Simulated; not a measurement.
# Simulated STM of Nb2NOF MXene, 2 layers, AB

Aim: Tersoff-Hamann images and vacuum spectra of Nb2NOF MXene, 2 layers, AB.

Program: an electronic-structure code. Level of theory: plane-wave DFT, LDA, built-in PAW, in the first sound run; inputs show where later runs differ. Results are calculated unless marked as measured.

### Step 1. The structure

The cell holds 10 atoms: 2 F, 4 Nb, 2 N and 2 O. Cell: a = 3.079 Å, b = 3.079 Å, c = 55.154 Å, α = 90.0°, β = 90.0°, γ = 120.0°. Vacuum lies along c.

Structure file:

```cif
data_structure
_symmetry_space_group_name_H-M 'P 1'
_symmetry_Int_Tables_number 1
_cell_length_a 3.0791
_cell_length_b 3.0791
_cell_length_c 55.1537
_cell_angle_alpha 90.000
_cell_angle_beta 90.000
_cell_angle_gamma 120.000
_cell_volume 452.84
loop_
_atom_site_label
_atom_site_type_symbol
_atom_site_fract_x
_atom_site_fract_y
_atom_site_fract_z
_atom_site_occupancy
F1 F 0.33333 0.66667 0.39073 1
Nb2 Nb 0.66667 0.33333 0.40909 1
N3 N 0.00000 0.00000 0.43112 1
Nb4 Nb 0.33333 0.66667 0.45315 1
O5 O 0.66667 0.33333 0.47462 1
F6 F 0.66667 0.33333 0.52538 1
Nb7 Nb 0.00000 0.00000 0.54375 1
N8 N 0.33333 0.66667 0.56578 1
Nb9 Nb 0.66667 0.33333 0.58780 1
O10 O 0.00000 0.00000 0.60927 1
```

### Step 2. Relaxation

The starting cell is a guess, so the in-plane lattice and the atoms are relaxed first, with the slab cut off from its images along the normal.

The input, input.yaml:

```yaml
crystal:
  lattice:
    - [3.079076, 0.0, 0.0]
    - [-1.539538, 2.6665580362, 0.0]
    - [0.0, 0.0, 55.1537406866]
  atoms:
    - { symbol: F, position: [0.3333333333, 0.6666666667, 0.3907259912] }
    - { symbol: Nb, position: [0.6666666667, 0.3333333333, 0.409090243] }
    - { symbol: "N", position: [0.0, 0.0, 0.4311181479] }
    - { symbol: Nb, position: [0.3333333333, 0.6666666667, 0.4531460528] }
    - { symbol: O, position: [0.6666666667, 0.3333333333, 0.4746164089] }
    - { symbol: F, position: [0.6666666667, 0.3333333333, 0.5253835911] }
    - { symbol: Nb, position: [0.0, 0.0, 0.5437478428] }
    - { symbol: "N", position: [0.3333333333, 0.6666666667, 0.5657757477] }
    - { symbol: Nb, position: [0.6666666667, 0.3333333333, 0.5878036527] }
    - { symbol: O, position: [0.0, 0.0, 0.6092740088] }
  periodic: [true, true, false]
kpoints:
  mp_grid: { grid: [10, 10, 1] }
hamiltonian:
  xc: lda
scf:
  occupations: { method: fermi_dirac, width: 0.05 }
  convergence: { dr2_threshold: 1.0e-09 }
relax:
  f_tol: 0.015
  max_steps: 90
  cell: {}
output:
  write_potential: true
  write_density: true
  volumetric_format: npy
```

Run with:

```sh
> dft run input.yaml --threads 2 --pin off --max-ram 3072MiB --backend cpu --events-out ev --progress --plain --runs-dir out
```

Numbers of over 12 decimals in the logs are rounded to 6 here.

Log:

```text
Warning: relax.cell: scf.convergence.dr2_threshold = 1e-9 eV is looser than the 2.05605852435e-10 eV advised for a relaxation that steers and ends on the stress (1e-10 eV for each atom of the cell: 10, times the square of relax.cell.stress_2d_tol = 0.05 N/m over 22.1 Å (the atoms' height at the walk's start and 5 Å past either face), 2.267e-2 GPa, over a crystal's default 0.05). What an SCF threshold leaves in a stress goes as its square root, and in the free energy as the threshold itself, and one threshold admits the most on a small cell: [figures from the program's tests cut] Set scf.convergence.dr2_threshold to 2.05605852435e-10 eV or tighter. [rest of the remark cut]
Engine: dft, x86_64-unknown-linux-gnu
Pseudopotentials: kind: paw
Pseudopotential: F, paw, valence charge 7, recommended cutoff 420 eV (normal), F.paw
Pseudopotential: Nb, paw, valence charge 13, recommended cutoff 420 eV (normal), Nb.paw
Pseudopotential: N, paw, valence charge 5, recommended cutoff 420 eV (normal), N.paw
Pseudopotential: O, paw, valence charge 6, recommended cutoff 420 eV (normal), O.paw
Functional definition: SPW92
  exchange = slater_x
  correlation = pw_c
Crystal: 10 atoms, lattice volume = 452.842 Å³
Basis set: ecut = 420 eV, 8825 PW (Γ)
Bands: 54, of which v1, the nominal top of the filled ones, is band 44 counted from 1 (43 counted from 0)
Symmetry: 6 space group operations
Space group: P3m1 (ITA 156), of the structure as read, at distance tolerance 7.7e-5 Å
k-points: 14 of 100 (time reversal used)
Non-local potential: F, projectors of the file, l = 0: 2, l = 1: 2, l = 2: 1
Non-local potential: Nb, projectors of the file, l = 0: 3, l = 1: 2, l = 2: 2, l = 3: 1
Non-local potential: N, projectors of the file, l = 0: 2, l = 1: 2, l = 2: 1
Non-local potential: O, projectors of the file, l = 0: 2, l = 1: 2, l = 2: 1
PAW form: soft (Blöchl's): semilocal exchange-correlation on the pseudo side does not see the compensation charge
PAW frozen core: F, regenerated for the run's functional, and the local potential with it (the file was generated under x = pbe(κ = 0.804, μ = 0.219515), c = pbe(β = 0.066725))
PAW frozen core: Nb, regenerated for the run's functional, and the local potential with it (the file was generated under x = pbe(κ = 0.804, μ = 0.219515), c = pbe(β = 0.066725))
PAW frozen core: N, regenerated for the run's functional, and the local potential with it (the file was generated under x = pbe(κ = 0.804, μ = 0.219515), c = pbe(β = 0.066725))
PAW frozen core: O, regenerated for the run's functional, and the local potential with it (the file was generated under x = pbe(κ = 0.804, μ = 0.219515), c = pbe(β = 0.066725))
PAW one-centre angular grid: F, 110 points (default); XC on 64 Gauss nodes
PAW one-centre angular grid: Nb, 590 points (default); XC on 64 Gauss nodes
PAW one-centre angular grid: N, 110 points (default); XC on 64 Gauss nodes
PAW one-centre angular grid: O, 110 points (default); XC on 64 Gauss nodes
Initial density: superposition of atomic densities (neutral atoms: chi_scale 0, normalization atom), corrected by the library's trained network
Initial wavefunctions: pseudopotential atomic-orbital guess
Functional: x = slater, c = lda
SCF iter   1: F=—  HF=-21222.870766 eV  |F-HF|=—  |Δ(HF+E_count)|=         —  Δρ=1.16e-2  dr2=1.30e1  ethr=1.77e-3  ⟨swp⟩=14.1  Hψ=5492  notcnv=0  defer=1
preconditioner: auto → LDOS  [metal: Δε(μ)=0.030 eV  Ē_g=9.281 eV  σ=0.050 eV  W_gap=0.15  n_scr=36 (ndim 8)  ℏωp=12.6 eV  f_vac=0.735  D(μ)=5.24/eV (n_scr^D=24)  β→1.0]
SCF iter   2: F=—  HF=-21222.718299 eV  |F-HF|=—  |Δ(HF+E_count)|=   1.52e-1  Δρ=6.92e-3  dr2=1.17e0  ethr=1.77e-3  ⟨swp⟩=3.0  Hψ=1251  notcnv=0  defer=16
SCF iter   3: F=—  HF=-21222.783641 eV  |F-HF|=—  |Δ(HF+E_count)|=   6.53e-2  Δρ=9.91e-3  dr2=2.17e0  ethr=1.33e-3  ⟨swp⟩=3.9  Hψ=1361  notcnv=0  defer=14
SCF iter   4: F=—  HF=-21222.674540 eV  |F-HF|=—  |Δ(HF+E_count)|=   1.09e-1  Δρ=1.25e-3  dr2=5.08e-2  ethr=1.33e-3  ⟨swp⟩=2.9  Hψ=1237  notcnv=0  defer=13
SCF iter   5: F=—  HF=-21222.674260 eV  |F-HF|=—  |Δ(HF+E_count)|=   2.80e-4  Δρ=3.45e-4  dr2=7.75e-3  ethr=5.77e-5  ⟨swp⟩=2.9  Hψ=1365  notcnv=0  defer=14
SCF iter   6: F=—  HF=-21222.674453 eV  |F-HF|=—  |Δ(HF+E_count)|=   1.93e-4  Δρ=1.67e-4  dr2=6.24e-4  ethr=8.81e-6  ⟨swp⟩=2.3  Hψ=1050  notcnv=0  defer=14
SCF iter   7: F=—  HF=-21222.674582 eV  |F-HF|=—  |Δ(HF+E_count)|=   1.29e-4  Δρ=1.12e-4  dr2=3.10e-4  ethr=7.09e-7  ⟨swp⟩=3.1  Hψ=1530  notcnv=0  defer=14
SCF iter   8: F=—  HF=-21222.674586 eV  |F-HF|=—  |Δ(HF+E_count)|=   3.76e-6  Δρ=6.34e-5  dr2=2.99e-4  ethr=3.53e-7  ⟨swp⟩=1.9  Hψ=982  notcnv=0  defer=14
SCF iter   9: F=—  HF=-21222.674592 eV  |F-HF|=—  |Δ(HF+E_count)|=   6.03e-6  Δρ=4.67e-5  dr2=2.31e-4  ethr=3.40e-7  ⟨swp⟩=1.4  Hψ=836  notcnv=0  defer=14
SCF iter  10: F=—  HF=-21222.674595 eV  |F-HF|=—  |Δ(HF+E_count)|=   3.43e-6  Δρ=1.13e-5  dr2=4.29e-6  ethr=2.63e-7  ⟨swp⟩=1.7  Hψ=908  notcnv=0  defer=14
SCF iter  11: F=—  HF=-21222.674522 eV  |F-HF|=—  |Δ(HF+E_count)|=   7.34e-5  Δρ=1.01e-5  dr2=8.09e-7  ethr=4.87e-9  ⟨swp⟩=3.4  Hψ=1518  notcnv=0  defer=14
SCF iter  12: F=—  HF=-21222.674522 eV  |F-HF|=—  |Δ(HF+E_count)|=   1.48e-7  Δρ=3.71e-6  dr2=8.49e-8  ethr=9.19e-10  ⟨swp⟩=3.1  Hψ=1540  notcnv=0  defer=14
SCF iter  13: F=—  HF=-21222.674522 eV  |F-HF|=—  |Δ(HF+E_count)|=  3.89e-10  Δρ=1.11e-6  dr2=8.72e-9  ethr=9.65e-11  ⟨swp⟩=3.2  Hψ=1533  notcnv=0  defer=14
SCF iter  14: F=—  HF=-21222.674522 eV  |F-HF|=—  |Δ(HF+E_count)|=   1.06e-9  Δρ=5.97e-7  dr2=3.46e-9  ethr=9.91e-12  ⟨swp⟩=3.7  Hψ=1659  notcnv=0  defer=14
SCF iter  15: F=-21222.674522 eV  HF=-21222.674522 eV  |F-HF|=8.08e-10  |Δ(HF+E_count)|=  7.42e-10  Δρ=2.16e-7  dr2=3.55e-10  ethr=1.14e-12  ⟨swp⟩=11.0  Hψ=7079  notcnv=0
SCF 1 converged in 15 iterations: F = -21222.674522 eV  dr2 = 3.55e-10
  greatest PAW one-centre occupation: 0.997 electrons in one spin orbital (limit 2), on the Nb atom at site 8 (counted from 0), in its partial waves of l = 0
relax step   1: F+E_penalty+E_count = -21222.67452164 eV  Δ(F+E_penalty+E_count) = +0.000e0 eV  max|allowed force component| = 6.543e0 eV/Å  Δτ_max = 0.0000 Å  P = +10.997 N/m  Ω = 452.842 Å³  fix = [c, alpha, beta]  reactions: c +0.000 N/m  (15 SCF iters, accepted)
Crystal: 10 atoms, lattice volume = 462.772 Å³
Basis set: ecut = 420 eV, 8993 PW (Γ)
Initial density: handed on by an earlier stage of this run
Initial wavefunctions: those handed on with the density
iter 1 solved again at ethr=2.04e-3 eV; its pass at ethr=3.10e-3 eV (dr2=1.79e0 eV) is discarded
[...]
relax step   6: F+E_penalty+E_count = -21224.91739157 eV  Δ(F+E_penalty+E_count) = +7.159e-4 eV  max|allowed force component| = 1.114e-1 eV/Å  Δτ_max = 0.0077 Å  P = -0.482 N/m  Ω = 461.383 Å³  energy of the carried Pulay correction = -1.000e-2 eV  fix = [c, alpha, beta]  (8 SCF iters, rejected (line search))
relax step   7: F+E_penalty+E_count = -21224.91829756 eV  Δ(F+E_penalty+E_count) = -1.901e-4 eV  max|allowed force component| = 2.373e-3 eV/Å  Δτ_max = 0.0037 Å  P = +0.005 N/m  Ω = 461.277 Å³  energy of the carried Pulay correction = -9.878e-3 eV  fix = [c, alpha, beta]  reactions: c +0.000 N/m  (8 SCF iters, accepted)
relax step   8: F+E_penalty+E_count = -21224.92937962 eV  Δ(F+E_penalty+E_count) = -1.108e-2 eV  max|allowed force component| = 3.156e-3 eV/Å  Δτ_max = 0.0000 Å  P = +0.302 N/m  Ω = 461.277 Å³  fix = [c, alpha, beta]  reactions: c +0.000 N/m  stress off target by 3.02e-1 N/m on what of the cell is left free  SCF on the basis re-selected at this cell (its energy is not comparable with the rows above)  (6 SCF iters)
relax step   9: F+E_penalty+E_count = -21224.92883799 eV  Δ(F+E_penalty+E_count) = +5.416e-4 eV  max|allowed force component| = 8.368e-3 eV/Å  Δτ_max = 0.0048 Å  P = -0.066 N/m  Ω = 461.788 Å³  energy of the carried Pulay correction = -6.167e-4 eV  fix = [c, alpha, beta]  reactions: c -0.000 N/m  (8 SCF iters, accepted)
relax step  10: F+E_penalty+E_count = -21224.92893553 eV  Δ(F+E_penalty+E_count) = -9.754e-5 eV  max|allowed force component| = 1.364e-3 eV/Å  Δτ_max = 0.0010 Å  P = -0.003 N/m  Ω = 461.713 Å³  energy of the carried Pulay correction = -5.257e-4 eV  fix = [c, alpha, beta]  reactions: c -0.000 N/m  (6 SCF iters, accepted)
iter 1 solved again at ethr=1.02e-7 eV; its pass at ethr=3.10e-3 eV (dr2=8.97e-5 eV) is discarded
SCF iter   1: F=—  HF=-21224.929443 eV  |F-HF|=—  |Δ(HF+E_count)|=         —  Δρ=8.29e-6  dr2=2.51e-8  ethr=1.02e-7  ⟨swp⟩=7.9  Hψ=9644  notcnv=0
eigensolver tolerance schedule: the retry pair's looser diagonalisation over-reported the residual by 3568.92 of it (diagonalisation noise at 0.13 of the residual, at the tolerance the schedule requests for it); recorded, not acted on — ethr = c·dr2/N_el stays at c = 1.0e-1
preconditioner: auto → LDOS  [metal: Δε(μ)=0.042 eV  Ē_g=9.343 eV  σ=0.050 eV  W_gap=0.21  n_scr=36 (ndim 8)  ℏωp=12.5 eV  f_vac=0.738  D(μ)=2.90/eV (n_scr^D=18)  β→1.0]
SCF iter   2: F=—  HF=-21224.929460 eV  |F-HF|=—  |Δ(HF+E_count)|=   1.76e-5  Δρ=2.34e-6  dr2=2.55e-8  ethr=2.85e-11  ⟨swp⟩=6.1  Hψ=3208  notcnv=0
SCF iter   3: F=—  HF=-21224.929459 eV  |F-HF|=—  |Δ(HF+E_count)|=   8.24e-7  Δρ=8.65e-7  dr2=2.80e-9  ethr=2.85e-11  ⟨swp⟩=2.7  Hψ=1281  notcnv=0
SCF iter   4: F=-21224.929460 eV  HF=-21224.929460 eV  |F-HF|=4.28e-8  |Δ(HF+E_count)|=   7.76e-7  Δρ=3.10e-7  dr2=7.06e-10  ethr=1.14e-12  ⟨swp⟩=21.8  Hψ=7933  notcnv=0
SCF 11 converged in 4 iterations: F = -21224.929460 eV  dr2 = 7.06e-10
relax step  11: F+E_penalty+E_count = -21224.92946032 eV  Δ(F+E_penalty+E_count) = -5.248e-4 eV  max|allowed force component| = 1.370e-3 eV/Å  Δτ_max = 0.0000 Å  P = +0.002 N/m  Ω = 461.713 Å³  fix = [c, alpha, beta]  reactions: c +0.000 N/m  stress off target by 1.71e-3 N/m on what of the cell is left free  SCF on the basis re-selected at this cell (its energy is not comparable with the rows above)  (4 SCF iters)
basis re-selected at this cell: Δ(F+E_penalty+E_count) = -5.248e-4 eV, ΔP = +0.005 N/m vs the last step (what re-selecting the basis moved, of the pressure what is left beyond the Pulay correction that the steps carried, after the strain that the cell walked since its last selection, with what the two solves' SCF thresholds leave and, on support functions, any second-order correction that the steps lacked; it is no m [...]
WARN: The output density's exchange-correlation potential varies sharply where the density is thin. Do not read a vacuum level from v_tot or v_xc, or from such a field of the output density. On a cell that repeats whose density bears no net charge and no dipole along the vacuum's axis use v_es (v_loc + v_h of the components); under efield.dipole_correction with no amplitude use v_es + v_field, which holds any externa [...]
SCF converged after 4 iterations
Free energy (F): -21224.929460 eV
Harris-Foulkes:  -21224.929460 eV  (|F-HF|=4.28e-8)
Internal energy: -21224.906434 eV  (E = F + TS)
E sigma→0 (E₀):  -21224.917947 eV
Entropy (-TS):   -0.023026 eV (-2.303 meV/atom)
Fermi energy:    -4.967385 eV
--- Per-component energies (eV) ---
  E_band       = -2164.911177
  E_kinetic    = 2616.218440
  E_local      = -766404.493435  (includes V_loc(G=0)·N_el)
  E_nonlocal   = 838.890779
  E_hartree    = 381435.477605
  E_xc         = -1122.501119
  E_vxc        = -1397.367389  (∫ρ·V_xc dr)
  E_paw        = -12764.584263  (= ΣΔE_a)
  E_vpaw       = -689.119937  (= ΣTr[D̂ρ^β])
  E_aug_tail   = 0.009184  (compensation charges beyond the density's cutoff)
  E_ewald      = 374173.793164
  E_core_change = 2.283212  (= ΣΔE_core)
  E_smearing   = -0.023026  (= −TS)
  E_closure    = 0.000000  (closes the sum)
  Σ components = -21224.929460   (vs F -21224.929460, Δ=0.00e0)
--- Forces (eV/Å), atoms counted from 1 ---
  atom   1  F      0.00000000     0.00000000    -0.00007721
  atom   2  Nb    -0.00000000    -0.00000000     0.00066550
  atom   3  N      0.00000000     0.00000000    -0.00099500
  atom   4  Nb     0.00000000    -0.00000000     0.00027191
  atom   5  O     -0.00000000    -0.00000000     0.00076371
  atom   6  F     -0.00000000     0.00000000    -0.00036082
  atom   7  Nb    -0.00000000    -0.00000000     0.00071404
  atom   8  N      0.00000000     0.00000000    -0.00139807
  atom   9  Nb     0.00000000    -0.00000000     0.00045946
  atom  10  O      0.00000000    -0.00000000    -0.00032131
  max |Σ_I F_I| component: 2.78e-4 eV/Å
--- 2D stress c σ (N/m, compression-positive) ---
        0.001706       0.000000       0.000000
        0.000000       0.001706      -0.000000
        0.000000      -0.000000       0.000000
  P = ½ c Tr σ = 0.0017 N/m
--- Band table (eV; the first three rows and the last of 14) ---
  k-point 0: bands = [... 40 lower, -6.6832, -6.6832, -6.6547, -6.6547, -5.4776, -5.4571, -3.8948, -3.8948, ... 6 higher]
  k-point 1: bands = [... 40 lower, -6.8433, -6.8026, -6.4670, -6.4340, -5.5257, -5.5028, -4.0831, -4.0624, ... 6 higher]
  k-point 2: bands = [... 40 lower, -7.1969, -7.1375, -5.8804, -5.8446, -5.5464, -5.4999, -3.9613, -3.9330, ... 6 higher]
  k-point 13: bands = [... 40 lower, -6.2887, -6.2258, -5.8962, -5.8460, -4.8898, -4.8482, -3.5097, -3.4793, ... 6 higher]
  the weakly bound empty levels are not read free of the cell's end (no_gap_told)
--- Relaxed structure (9 steps of the walk, 8 accepted, 2 SCFs on fresh bases) ---
  F+E_penalty+E_count = -21224.92946032 eV   max|allowed force component| = 1.370e-3 eV/Å   (the final SCF, on the basis selected at the relaxed cell)
  cell:  # Å, volume = 461.7131 Å³
    - [3.109090, 2.221492822374062e-18, 0]
    - [-1.554545, 2.692551, 0]
    - [0, 0, 55.1537406866]
  atoms:
    - { symbol: F, position: [0.333333, 0.666667, 0.387118] }
    - { symbol: Nb, position: [0.666667, 0.333333, 0.411829] }
    - { symbol: N, position: [-1.7763568395198073e-17, -2.2204460492583836e-17, 0.430891] }
    - { symbol: Nb, position: [0.333333, 0.666667, 0.452530] }
    - { symbol: O, position: [0.666667, 0.333333, 0.471293] }
    - { symbol: F, position: [0.666667, 0.333333, 0.524012] }
    - { symbol: Nb, position: [-1.7763568395198295e-17, -2.2204460492583272e-17, 0.548386] }
    - { symbol: N, position: [0.333333, 0.666667, 0.567571] }
    - { symbol: Nb, position: [0.666667, 0.333333, 0.589239] }
    - { symbol: O, position: [-1.776356839519799e-17, -2.220446049258265e-17, 0.607812] }
```

Elapsed: 2.6 min, on 2 threads of Intel Xeon Platinum 8488C (Sapphire Rapids), shared host; peak memory 0.88 GiB.

The steps of the relaxation:

```csv
step,energy less that of the first step (eV),largest force component (eV/Å),volume (Å³)
1,0.0000,6.5435,452.84
2,-2.0467,1.2085,462.77
3,-2.2289,0.5968,459.23
4,-2.2416,0.1513,461.29
5,-2.2436,0.0298,461.32
6,-2.2429,0.1114,461.38
7,-2.2438,0.0024,461.28
8*,-2.2549,0.0032,461.28
9,-2.2543,0.0084,461.79
10,-2.2544,0.0014,461.71
11*,-2.2549,0.0014,461.71
```

Relaxation steps marked * repeat the geometry before them on a plane-wave basis chosen anew for their cell, so energy and pressure can jump there. Relaxation step 6 was tried and not accepted.

The run keeps the 6 symmetry operations that it works with, so distortions that break them were not tested.

```csv
cell as run,before,after,change
a (Å),3.079,3.109,+1.0 %
b (Å),3.079,3.109,+1.0 %
```

The atoms that moved most (Å, along periodic axes as changes of fractional coordinates times the final cell, across vacuum about the mean position):

```csv
atom,dx,dy,dz,length
Nb7,0.000,0.000,0.256,0.256
F1,0.000,0.000,-0.199,0.199
O5,0.000,0.000,-0.183,0.183
Nb2,0.000,0.000,0.151,0.151
N8,0.000,0.000,0.099,0.099
O10,0.000,0.000,-0.081,0.081
Nb9,0.000,0.000,0.079,0.079
F6,0.000,0.000,-0.076,0.076
```

The relaxed structure:

```cif
data_structure
_symmetry_space_group_name_H-M 'P 1'
_symmetry_Int_Tables_number 1
_cell_length_a 3.1091
_cell_length_b 3.1091
_cell_length_c 55.1537
_cell_angle_alpha 90.000
_cell_angle_beta 90.000
_cell_angle_gamma 120.000
_cell_volume 461.71
loop_
_atom_site_label
_atom_site_type_symbol
_atom_site_fract_x
_atom_site_fract_y
_atom_site_fract_z
_atom_site_occupancy
F1 F 0.33333 0.66667 0.38712 1
Nb2 Nb 0.66667 0.33333 0.41183 1
N3 N 0.00000 0.00000 0.43089 1
Nb4 Nb 0.33333 0.66667 0.45253 1
O5 O 0.66667 0.33333 0.47129 1
F6 F 0.66667 0.33333 0.52401 1
Nb7 Nb 0.00000 0.00000 0.54839 1
N8 N 0.33333 0.66667 0.56757 1
Nb9 Nb 0.66667 0.33333 0.58924 1
O10 O 0.00000 0.00000 0.60781 1
```

This step gave:

```
energy at zero smearing : -21224.9179 eV
```

The lattice constant a goes from 3.079 to 3.109 Å.

(Continued in part 2 of 3.)

[Logs are printed without paths, hosts, clocks, repeated set-up lines and the standing remarks that a program may print on its own settings, such as how far it seeks lower states.]

[Hosts, paths, dates, database ids (printed as entryN), source tags and the programs' standing remarks are cut or masked in the printed files.]
